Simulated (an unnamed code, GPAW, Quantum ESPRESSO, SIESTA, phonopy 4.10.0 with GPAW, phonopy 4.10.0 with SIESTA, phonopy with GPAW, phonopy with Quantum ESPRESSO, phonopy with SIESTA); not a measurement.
# AlSi3 (Pm-3m): modes at Γ in several programs, part 2 of 2

Is this structure of AlSi3 (Pm-3m) stable at the zone centre, and do the programs agree?

Quantum ESPRESSO 7.5; DFT LDA, plane waves, GBRV ultrasoft pseudopotentials (first level; the others are named where they enter).

So far, highest optical zone-centre mode (no LO-TO term) (cm⁻¹): step 5 (from forces to phonons, Quantum ESPRESSO LDA (own cell)) 297.

The structure was built from a prototype and need not be the compound's stable phase.

## (8) Force constants by phonopy, GPAW LDA (own cell)

Level of this step: DFT LDA, scalar-relativistic, plane waves, GPAW PAW setups (phonopy 4.10.0 with GPAW).

File phonons.py:

```python
import numpy as np
import phonopy

ph = phonopy.load('phonopy_disp.yaml', produce_fc=False, is_nac=False)
f = np.load('forces.npy')
ph.forces = f - f.mean(axis=1, keepdims=True)
ph.produce_force_constants()
ph.symmetrize_force_constants()
ph.run_qpoints([[0, 0, 0]])
print('THz', np.round(ph.qpoints.frequencies[0], 3))
ph.set_irreps([0, 0, 0], degeneracy_tolerance=0.05)
ph.show_irreps()
```

The run is started by

```console
python phonons.py
```

What it wrote:

```text
THz [-1.352 -1.352 -1.352 -0.    -0.    -0.     2.669  2.669  2.669  8.884
  8.884  8.884]

-------------------------------
  Irreducible representations
-------------------------------
q-point: [0. 0. 0.]
Point group: m-3m
Point group at q-point: m-3m

Original rotation matrices:

     1         2         3         4         5         6
 --------  --------  --------  --------  --------  --------
  1  0  0  -1  0  0   0 -1  0   0  1  0  -1  0  0   1  0  0
  0  1  0   0 -1  0   1  0  0  -1  0  0   0 -1  0   0  1  0
  0  0  1   0  0 -1   0  0  1   0  0 -1   0  0  1   0  0 -1

     7         8         9        10        11        12
 --------  --------  --------  --------  --------  --------
  0  1  0   0 -1  0   1  0  0  -1  0  0   0 -1  0   0  1  0
 -1  0  0   1  0  0   0 -1  0   0  1  0  -1  0  0   1  0  0
  0  0  1   0  0 -1   0  0 -1   0  0  1   0  0 -1   0  0  1

    13        14        15        16        17        18
 --------  --------  --------  --------  --------  --------
 -1  0  0   1  0  0   0  1  0   0 -1  0   0  0  1   0  0 -1
  0  1  0   0 -1  0   1  0  0  -1  0  0   1  0  0  -1  0  0
  0  0 -1   0  0  1   0  0 -1   0  0  1   0  1  0   0 -1  0

    19        20        21        22        23        24
 --------  --------  --------  --------  --------  --------
  0  0  1   0  0 -1   0  0  1   0  0 -1   0  0  1   0  0 -1
  0 -1  0   0  1  0  -1  0  0   1  0  0   0  1  0   0 -1  0
  1  0  0  -1  0  0   0 -1  0   0  1  0  -1  0  0   1  0  0

    25        26        27        28        29        30
 --------  --------  --------  --------  --------  --------
  0  0 -1   0  0  1   0  0 -1   0  0  1   0  0 -1   0  0  1
  1  0  0  -1  0  0   0 -1  0   0  1  0  -1  0  0   1  0  0
  0 -1  0   0  1  0  -1  0  0   1  0  0   0  1  0   0 -1  0

    31        32        33        34        35        36
 --------  --------  --------  --------  --------  --------
  0  0 -1   0  0  1   0  1  0   0 -1  0   1  0  0  -1  0  0
[...]
37        38        39        40        41        42
 --------  --------  --------  --------  --------  --------
[...]
43        44        45        46        47        48
 --------  --------  --------  --------  --------  --------
[...]
Transformation matrix:

 1.000  0.000  0.000
 0.000  1.000  0.000
 0.000  0.000  1.000

Rotation matrices after transformation matrix:

     E         i        C4        S4       C4^2       sgh
 --------  --------  --------  --------  --------  --------
[...]
C4        S4       C4^2       sgh       C2        sgd
 --------  --------  --------  --------  --------  --------
[...]
C4^2       sgh       C2        sgd       C3        S6
 --------  --------  --------  --------  --------  --------
[...]
C2        sgd       C3        S6        C4        S4
 --------  --------  --------  --------  --------  --------
[...]
C3        S6        C2        sgd       C3        S6
 --------  --------  --------  --------  --------  --------
[...]
C4        S4        C3        S6        C4        S4
 --------  --------  --------  --------  --------  --------
[...]
0  1  0   0 -1  0   0  0  1   0  0 -1   0  0  1   0  0 -1
  1  0  0  -1  0  0   1  0  0  -1  0  0   0 -1  0   0  1  0

    C3        S6        C2        sgd       C3        S6
 --------  --------  --------  --------  --------  --------
  0 -1  0   0  1  0  -1  0  0   1  0  0   0 -1  0   0  1  0
  0  0  1   0  0 -1   0  0  1   0  0 -1   0  0 -1   0  0  1
 -1  0  0   1  0  0   0  1  0   0 -1  0   1  0  0  -1  0  0

    C2        sgd       C3        S6        C4        S4
 --------  --------  --------  --------  --------  --------
 -1  0  0   1  0  0   0  1  0   0 -1  0   1  0  0  -1  0  0
  0  0 -1   0  0  1   0  0 -1   0  0  1   0  0 -1   0  0  1
  0 -1  0   0  1  0  -1  0  0   1  0  0   0  1  0   0 -1  0

Character table:

  1 (  -1.352): T1u
    ( 3,   0.0) ( 3, 180.0) ( 1,   0.0) ( 1, 180.0) ( 1, 180.0) ( 1,   0.0)
    ( 1,   0.0) ( 1, 180.0) ( 1, 180.0) ( 1,   0.0) ( 1, 180.0) ( 1,   0.0)
    ( 1, 180.0) ( 1,   0.0) ( 1, 180.0) ( 1,   0.0) ( 0,   0.0) ( 0,   0.0)
    ( 1, 180.0) ( 1,   0.0) ( 0,   0.0) ( 0,   0.0) ( 1,   0.0) ( 1, 180.0)
    ( 0,   0.0) ( 0,   0.0) ( 1, 180.0) ( 1,   0.0) ( 0,   0.0) ( 0,   0.0)
    ( 1,   0.0) ( 1, 180.0) ( 0,   0.0) ( 0,   0.0) ( 1,   0.0) ( 1, 180.0)
    ( 0,   0.0) ( 0,   0.0) ( 1, 180.0) ( 1,   0.0) ( 0,   0.0) ( 0,   0.0)
    ( 1, 180.0) ( 1,   0.0) ( 0,   0.0) ( 0,   0.0) ( 1,   0.0) ( 1, 180.0)

  4 (  -0.000): T1u
    ( 3,   0.0) ( 3, 180.0) ( 1,   0.0) ( 1, 180.0) ( 1, 180.0) ( 1,   0.0)
    ( 1,   0.0) ( 1, 180.0) ( 1, 180.0) ( 1,   0.0) ( 1, 180.0) ( 1,   0.0)
    ( 1, 180.0) ( 1,   0.0) ( 1, 180.0) ( 1,   0.0) ( 0,   0.0) ( 0,   0.0)
    ( 1, 180.0) ( 1,   0.0) ( 0,   0.0) ( 0,   0.0) ( 1,   0.0) ( 1, 180.0)
    ( 0,   0.0) ( 0,   0.0) ( 1, 180.0) ( 1,   0.0) ( 0,   0.0) ( 0,   0.0)
    ( 1,   0.0) ( 1, 180.0) ( 0,   0.0) ( 0,   0.0) ( 1,   0.0) ( 1, 180.0)
    ( 0,   0.0) ( 0,   0.0) ( 1, 180.0) ( 1,   0.0) ( 0,   0.0) ( 0,   0.0)
    ( 1, 180.0) ( 1,   0.0) ( 0,   0.0) ( 0,   0.0) ( 1,   0.0) ( 1, 180.0)

  7 (   2.669): T2u
[...]
10 (   8.884): T1u
    ( 3,   0.0) ( 3, 180.0) ( 1,   0.0) ( 1, 180.0) ( 1, 180.0) ( 1,   0.0)
    ( 1,   0.0) ( 1, 180.0) ( 1, 180.0) ( 1,   0.0) ( 1, 180.0) ( 1,   0.0)
    ( 1, 180.0) ( 1,   0.0) ( 1, 180.0) ( 1,   0.0) ( 0,   0.0) ( 0,   0.0)
    ( 1, 180.0) ( 1,   0.0) ( 0,   0.0) ( 0,   0.0) ( 1,   0.0) ( 1, 180.0)
    ( 0,   0.0) ( 0,   0.0) ( 1, 180.0) ( 1,   0.0) ( 0,   0.0) ( 0,   0.0)
    ( 1,   0.0) ( 1, 180.0) ( 0,   0.0) ( 0,   0.0) ( 1,   0.0) ( 1, 180.0)
    ( 0,   0.0) ( 0,   0.0) ( 1, 180.0) ( 1,   0.0) ( 0,   0.0) ( 0,   0.0)
    ( 1, 180.0) ( 1,   0.0) ( 0,   0.0) ( 0,   0.0) ( 1,   0.0) ( 1, 180.0)
```

Worked out from the results:

| Quantity | Value |
| --- | --- |
| highest optical zone-centre mode (no LO-TO term) | 296.3 cm⁻¹ |
| lowest optical zone-centre mode | -45.11 cm⁻¹ |

No LO-TO term; unit eigenvectors of the mass-weighted matrix. The modes at Γ (shares of kinetic energy by element, %) (negative means imaginary):

```csv
mode,frequency (cm⁻¹),symmetry,Al %,Si %
1,-45.1,T1u,29,71
2,-45.1,T1u,29,71
3,-45.1,T1u,29,71
4,0.0,T1u,24,76
5,0.0,T1u,24,76
6,0.0,T1u,24,76
7,89.0,T2u,0,100
8,89.0,T2u,0,100
9,89.0,T2u,0,100
10,296.3,T1u,47,53
11,296.3,T1u,47,53
12,296.3,T1u,47,53
```

The highest optical mode goes from 297.1 cm⁻¹ in the first level to 296.3 cm⁻¹, in a cell 0.4 % larger.

## (9) The two compared: Quantum ESPRESSO LDA GBRV ultrasoft 40 (own cell) and GPAW LDA 500 (own cell)

Modes are matched by rank at each shared wavevector, so modes of unlike symmetry can be paired where their order differs.

Numbers from this step:

| Item | Value |
| --- | --- |
| root-mean-square difference | 1.18 cm⁻¹ |
| largest difference | 1.9 cm⁻¹ |

Mode numbers are those of the first run; the acoustic modes at Γ are left out. Frequencies side by side, by row:

```csv
q (reciprocal lattice),mode,Quantum ESPRESSO LDA GBRV ultrasoft 40 (own cell) (cm⁻¹),GPAW LDA 500 (own cell) (cm⁻¹)
0 0 0,1,-45.32,-45.11
0 0 0,2,-45.32,-45.11
0 0 0,3,-45.32,-45.11
0 0 0,7,90.93,89.03
0 0 0,8,90.93,89.03
0 0 0,9,90.93,89.03
0 0 0,10,297.1,296.3
0 0 0,11,297.1,296.3
0 0 0,12,297.1,296.3
```

The largest difference on the solved modes is 1.90 cm⁻¹, 0.64 % of the first level's highest frequency.

## (10) Forces on displaced atoms, SIESTA LDA DZP

Strictly confined atomic orbitals (DZP) keep the basis small; forces then carry an error of the basis and a ripple from the real-space grid.

This step: DFT LDA, numerical atomic orbitals (DZP), PseudoDojo norm-conserving pseudopotentials converted to PSML (SIESTA 5.4.2).

File forces.py:

```python
import os
import numpy as np
from ase.io import read, write
from ase.units import Rydberg
from ase.calculators.siesta import Siesta
from ase.calculators.siesta.parameters import Species
from glob import glob

def calculator(label):
    return Siesta(label='siesta', directory=label, command='mpirun -n 4 siesta < PREFIX.fdf > PREFIX.out', xc='PW92', basis_set='DZP',
                  energy_shift=0.002 * Rydberg, mesh_cutoff=800 * Rydberg, spin='non-polarized', pseudo_path=os.path.abspath('pseudo'), symlink_pseudos=True,
                  species=[Species(symbol=e, basis_set='DZP', pseudopotential=e + '.psml') for e in ['Al', 'Si']],
                  fdf_arguments={'kgrid.MonkhorstPack': ['12 0 0 0.0', '0 12 0 0.0', '0 0 12 0.0'], 'SCF.DM.Tolerance': 1e-6, 'MaxSCFIterations': 200, 'SCF.MustConverge': True,
                                 'ElectronicTemperature': '0.1 eV', 'SCF.Mixer.Weight': 0.2, 'SCF.Mixer.History': 8, 'Diag.ParallelOverK': True,
                                 'Grid.CellSampling': ['0.5 0.5 0.0', '0.5 0.0 0.5', '0.0 0.5 0.5']})

forces = []
for name in sorted(glob('POSCAR-*')):
    atoms = read(name, format='vasp')
    atoms.calc = calculator(name.replace('POSCAR', 'disp'))
    forces.append(atoms.get_forces())
    print(name, 'energy', round(atoms.get_potential_energy(), 6), 'eV  largest force', round(float(abs(forces[-1]).max()), 5), 'eV/A', flush=True)
np.save('forces.npy', np.array(forces))
```

File POSCAR:

```
Al Si
 1.0000000000000000
     3.8493105999999999    0.0000000000000000    0.0000000000000000
     0.0000000000000000    3.8493105999999999    0.0000000000000000
     0.0000000000000000    0.0000000000000000    3.8493105999999999
 Al  Si 
   1   3
Direct
  0.0000000000000000  0.0000000000000000  0.0000000000000000
  0.0000000000000000  0.5000000000000000  0.5000000000000000
  0.5000000000000000  0.0000000000000000  0.5000000000000000
  0.5000000000000000  0.5000000000000000  0.0000000000000000
```

File displace.py:

```python
import phonopy
from phonopy.interface.calculator import read_crystal_structure, write_supercells_with_displacements

cell, info = read_crystal_structure('POSCAR', interface_mode='vasp')
ph = phonopy.Phonopy(cell, supercell_matrix=[1, 1, 1], primitive_matrix='P')
ph.generate_displacements(distance=0.02)
write_supercells_with_displacements('vasp', ph.supercell, ph.supercells_with_displacements)
ph.save('phonopy_disp.yaml')
print(len(ph.supercells_with_displacements), 'displaced supercells of', len(ph.supercell), 'atoms')
```

The run is started by

```console
python displace.py
python forces.py
```

What it wrote:

```text
POSCAR-001 energy -410.652644 eV  largest force 0.08603 eV/A
POSCAR-002 energy -410.653183 eV  largest force 0.04359 eV/A
```

Numbers from this step:

```
net force left over, by displaced cell : 1.00e-5, 0 eV/Å
```

The largest force components lie between 0.044 and 0.086 eV/Å.

## (11) Force constants by phonopy, SIESTA LDA DZP

phonons.py is that of step 8.

The run is started by

```console
python phonons.py
```

What it wrote:

```text
THz [-1.243 -1.243 -1.243 -0.     0.     0.     2.929  2.929  2.929  9.139
  9.139  9.139]

-------------------------------
  Irreducible representations
-------------------------------
q-point: [0. 0. 0.]
Point group: m-3m
Point group at q-point: m-3m

Original rotation matrices:

     1         2         3         4         5         6
 --------  --------  --------  --------  --------  --------
  1  0  0  -1  0  0   0 -1  0   0  1  0  -1  0  0   1  0  0
  0  1  0   0 -1  0   1  0  0  -1  0  0   0 -1  0   0  1  0
  0  0  1   0  0 -1   0  0  1   0  0 -1   0  0  1   0  0 -1

     7         8         9        10        11        12
 --------  --------  --------  --------  --------  --------
[...]
13        14        15        16        17        18
 --------  --------  --------  --------  --------  --------
[...]
37        38        39        40        41        42
[...]
43        44        45        46        47        48
[...]
Transformation matrix:

 1.000  0.000  0.000
 0.000  1.000  0.000
 0.000  0.000  1.000
[...]
C4^2       sgh       C2        sgd       C3        S6
[...]
C2        sgd       C3        S6        C4        S4
[...]
C3        S6        C2        sgd       C3        S6
[...]
C4        S4        C3        S6        C4        S4
[...]
C3        S6        C2        sgd       C3        S6
 --------  --------  --------  --------  --------  --------
[...]
C2        sgd       C3        S6        C4        S4
 --------  --------  --------  --------  --------  --------
[...]
0  0 -1   0  0  1   0  0 -1   0  0  1   0  0 -1   0  0  1
  0 -1  0   0  1  0  -1  0  0   1  0  0   0  1  0   0 -1  0

Character table:

  1 (  -1.243): T1u
    ( 3,   0.0) ( 3, 180.0) ( 1,   0.0) ( 1, 180.0) ( 1, 180.0) ( 1,   0.0)
    ( 1,   0.0) ( 1, 180.0) ( 1, 180.0) ( 1,   0.0) ( 1, 180.0) ( 1,   0.0)
    ( 1, 180.0) ( 1,   0.0) ( 1, 180.0) ( 1,   0.0) ( 0,   0.0) ( 0,   0.0)
[...]
4 (  -0.000): T1u
[...]
7 (   2.929): T2u
[...]
10 (   9.139): T1u
[...]
( 0,   0.0) ( 0,   0.0) ( 1, 180.0) ( 1,   0.0) ( 0,   0.0) ( 0,   0.0)
    ( 1, 180.0) ( 1,   0.0) ( 0,   0.0) ( 0,   0.0) ( 1,   0.0) ( 1, 180.0)
```

Worked out from the results:

```yaml
highest_optical_zone_centre_mode_no_lo_to_term: 304.8 cm⁻¹
lowest_optical_zone_centre_mode: -41.45 cm⁻¹
```

No LO-TO term; unit eigenvectors of the mass-weighted matrix. Modes at Γ, with each element's share of the kinetic energy (negative means imaginary):

```csv
mode,frequency (cm⁻¹),symmetry,Al %,Si %
1,-41.5,T1u,29,71
2,-41.5,T1u,29,71
3,-41.5,T1u,29,71
4,0.0,T1u,24,76
5,0.0,T1u,24,76
6,0.0,T1u,24,76
7,97.7,T2u,0,100
8,97.7,T2u,0,100
9,97.7,T2u,0,100
10,304.8,T1u,47,53
11,304.8,T1u,47,53
12,304.8,T1u,47,53
```

Displacements in mode 3 (-41.5 cm⁻¹), the largest set to 1:
```
Al1  0.12  0.06 -0.67
Si2 -0.18  0.02 -0.18
Si3  0.03 -0.08 -0.18
Si4  0.03  0.02  1.00
```

Displacements in mode 9 (97.7 cm⁻¹), the largest set to 1:
```
Al1  0.00  0.00  0.00
Si2  0.00 -0.41 -0.81
Si3  1.00  0.00  0.81
Si4 -1.00  0.41  0.00
```

The highest optical mode goes from 297 cm⁻¹ in the first level to 305 cm⁻¹ in the same cell.

## (12) The two compared: Quantum ESPRESSO LDA GBRV ultrasoft 40 (own cell) and SIESTA LDA DZP

Numbers from this step:

- root-mean-square difference: 6.36 cm⁻¹
- largest difference: 7.78 cm⁻¹

Optical modes, paired by symmetry label. Frequencies side by side, by row:

```csv
q (reciprocal lattice),mode,Quantum ESPRESSO LDA GBRV ultrasoft 40 (own cell) (cm⁻¹),SIESTA LDA DZP (cm⁻¹)
0 0 0,1,-45.32,-41.45
0 0 0,2,-45.32,-41.45
0 0 0,3,-45.32,-41.45
0 0 0,7,90.93,97.69
0 0 0,8,90.93,97.69
0 0 0,9,90.93,97.69
0 0 0,10,297.1,304.8
0 0 0,11,297.1,304.8
0 0 0,12,297.1,304.8
```

The largest difference on the solved modes is 7.8 cm⁻¹, 2.6 % of the first level's highest frequency, on a mode that goes from 297 to 305 cm⁻¹.

## (13) Forces on displaced atoms, GPAW LDA szp(dzp)

Atomic orbitals (szp(dzp)) on a grid make a smaller and less complete basis than plane waves.

This step: DFT LDA, scalar-relativistic, numerical atomic orbitals (szp(dzp)), GPAW PAW setups (GPAW 26.7.0).

File forces.py:

```python
import os
import numpy as np
from ase.io import read, write
from gpaw import GPAW, FermiDirac
from glob import glob
from ase.parallel import parprint, world

def calculator(label):
    return GPAW(mode='lcao', basis='szp(dzp)', h=0.14, xc='LDA', kpts={'size': (12, 12, 12), 'gamma': True},
                occupations=FermiDirac(0.1), convergence={'density': 1e-7}, maxiter=200, txt=label + '.txt')

forces = []
for name in sorted(glob('POSCAR-*')):
    atoms = read(name, format='vasp')
    atoms.calc = calculator(name.replace('POSCAR', 'disp'))
    forces.append(atoms.get_forces())
    parprint(name, 'energy', round(atoms.get_potential_energy(), 6), 'eV  largest force', round(float(abs(forces[-1]).max()), 5), 'eV/A', flush=True)
if world.rank == 0:
    np.save('forces.npy', np.array(forces))
```

POSCAR is that of step 10.

displace.py is that of step 10.

The run is started by

```console
python displace.py
mpirun -n 4 gpaw python forces.py
```

What it wrote:

```text
POSCAR-001 energy -19.960757 eV  largest force 0.09465 eV/A
```

The run was cut off at its time limit.

The time allotted to this level ran out, so this level gives no phonons.

## (14) All levels side by side

Results are set side by side.

Optical modes at the zone centre, no LO-TO term. Levels:

```csv
level,volume (Å³/atom),highest (cm⁻¹),median (cm⁻¹),lowest optical (cm⁻¹),imaginary modes
Quantum ESPRESSO LDA GBRV ultrasoft 40 (own cell),14.26,297.1,90.9,-45.3,3
GPAW LDA 500 (own cell),14.32,296.3,89,-45.1,3
SIESTA LDA DZP,14.26,304.8,97.7,-41.5,3
```

The highest mode spans 296.3 to 304.8 cm⁻¹ over the rows.

## (15) Outcome

```
space group after relaxation                                                       : Pm-3m
highest and lowest optical mode, Quantum ESPRESSO LDA GBRV ultrasoft 40 (own cell) : 297 and -45 cm⁻¹
highest and lowest optical mode, GPAW LDA 500 (own cell)                           : 296 and -45 cm⁻¹
highest and lowest optical mode, SIESTA LDA DZP                                    : 305 and -42 cm⁻¹
highest optical zone-centre mode (no LO-TO term) (first level)                     : 297.1 cm⁻¹
```

In words: With Quantum ESPRESSO LDA the optical modes of AlSi3 at the zone centre run from 45i to 297 cm⁻¹, so the structure is a saddle point at this level. In the first level's cell, SIESTA LDA DZP misses Quantum ESPRESSO LDA GBRV ultrasoft 40 by 2.1 % of its highest frequency (root mean square). Each in its own relaxed cell, GPAW LDA 500 misses Quantum ESPRESSO LDA GBRV ultrasoft 40 by 0.40 % of its highest frequency (root mean square). GPAW LDA 500 (own cell) and SIESTA LDA DZP stand 2.5 % apart by the same measure. Imaginary modes count as negative numbers here; near zero a small change of the force constants moves a frequency far, so these shares overstate differences in soft modes and another measure could rank the levels otherwise. Where modes are paired by rank, a crossing of modes can hide larger changes than these shares show. No phonons were obtained from GPAW LDA szp(dzp). Every level has imaginary modes at the zone centre, so this structure is a saddle point. These are harmonic frequencies at zero temperature: anharmonic shifts and linewidths and thermal expansion are left out. In a metal the frequencies hang on the k mesh and the smearing, most of all near Kohn anomalies. The runs are without spin polarisation, although the cell has an odd electron count or an open d or f shell, so a magnetic state was not tested. The unnamed code's run uses PAW files made for PBE under another functional. The structure is a hypothetical one, built on a prototype. The electrons are smeared by 0.1 eV in the forces, which acts like an electron temperature; in a metal or semimetal, modes can move by several per cent with it and with the k mesh.

[Host names and launcher messages were left out of these logs when they were recorded.]

[Logs are printed without paths, hosts, clocks, repeated set-up lines and the standing remarks that a program may print on its own settings, such as how far it seeks lower states.]

[Hosts, paths, dates, database ids (printed as entryN), source tags and the programs' standing remarks are cut or masked in the printed files.]
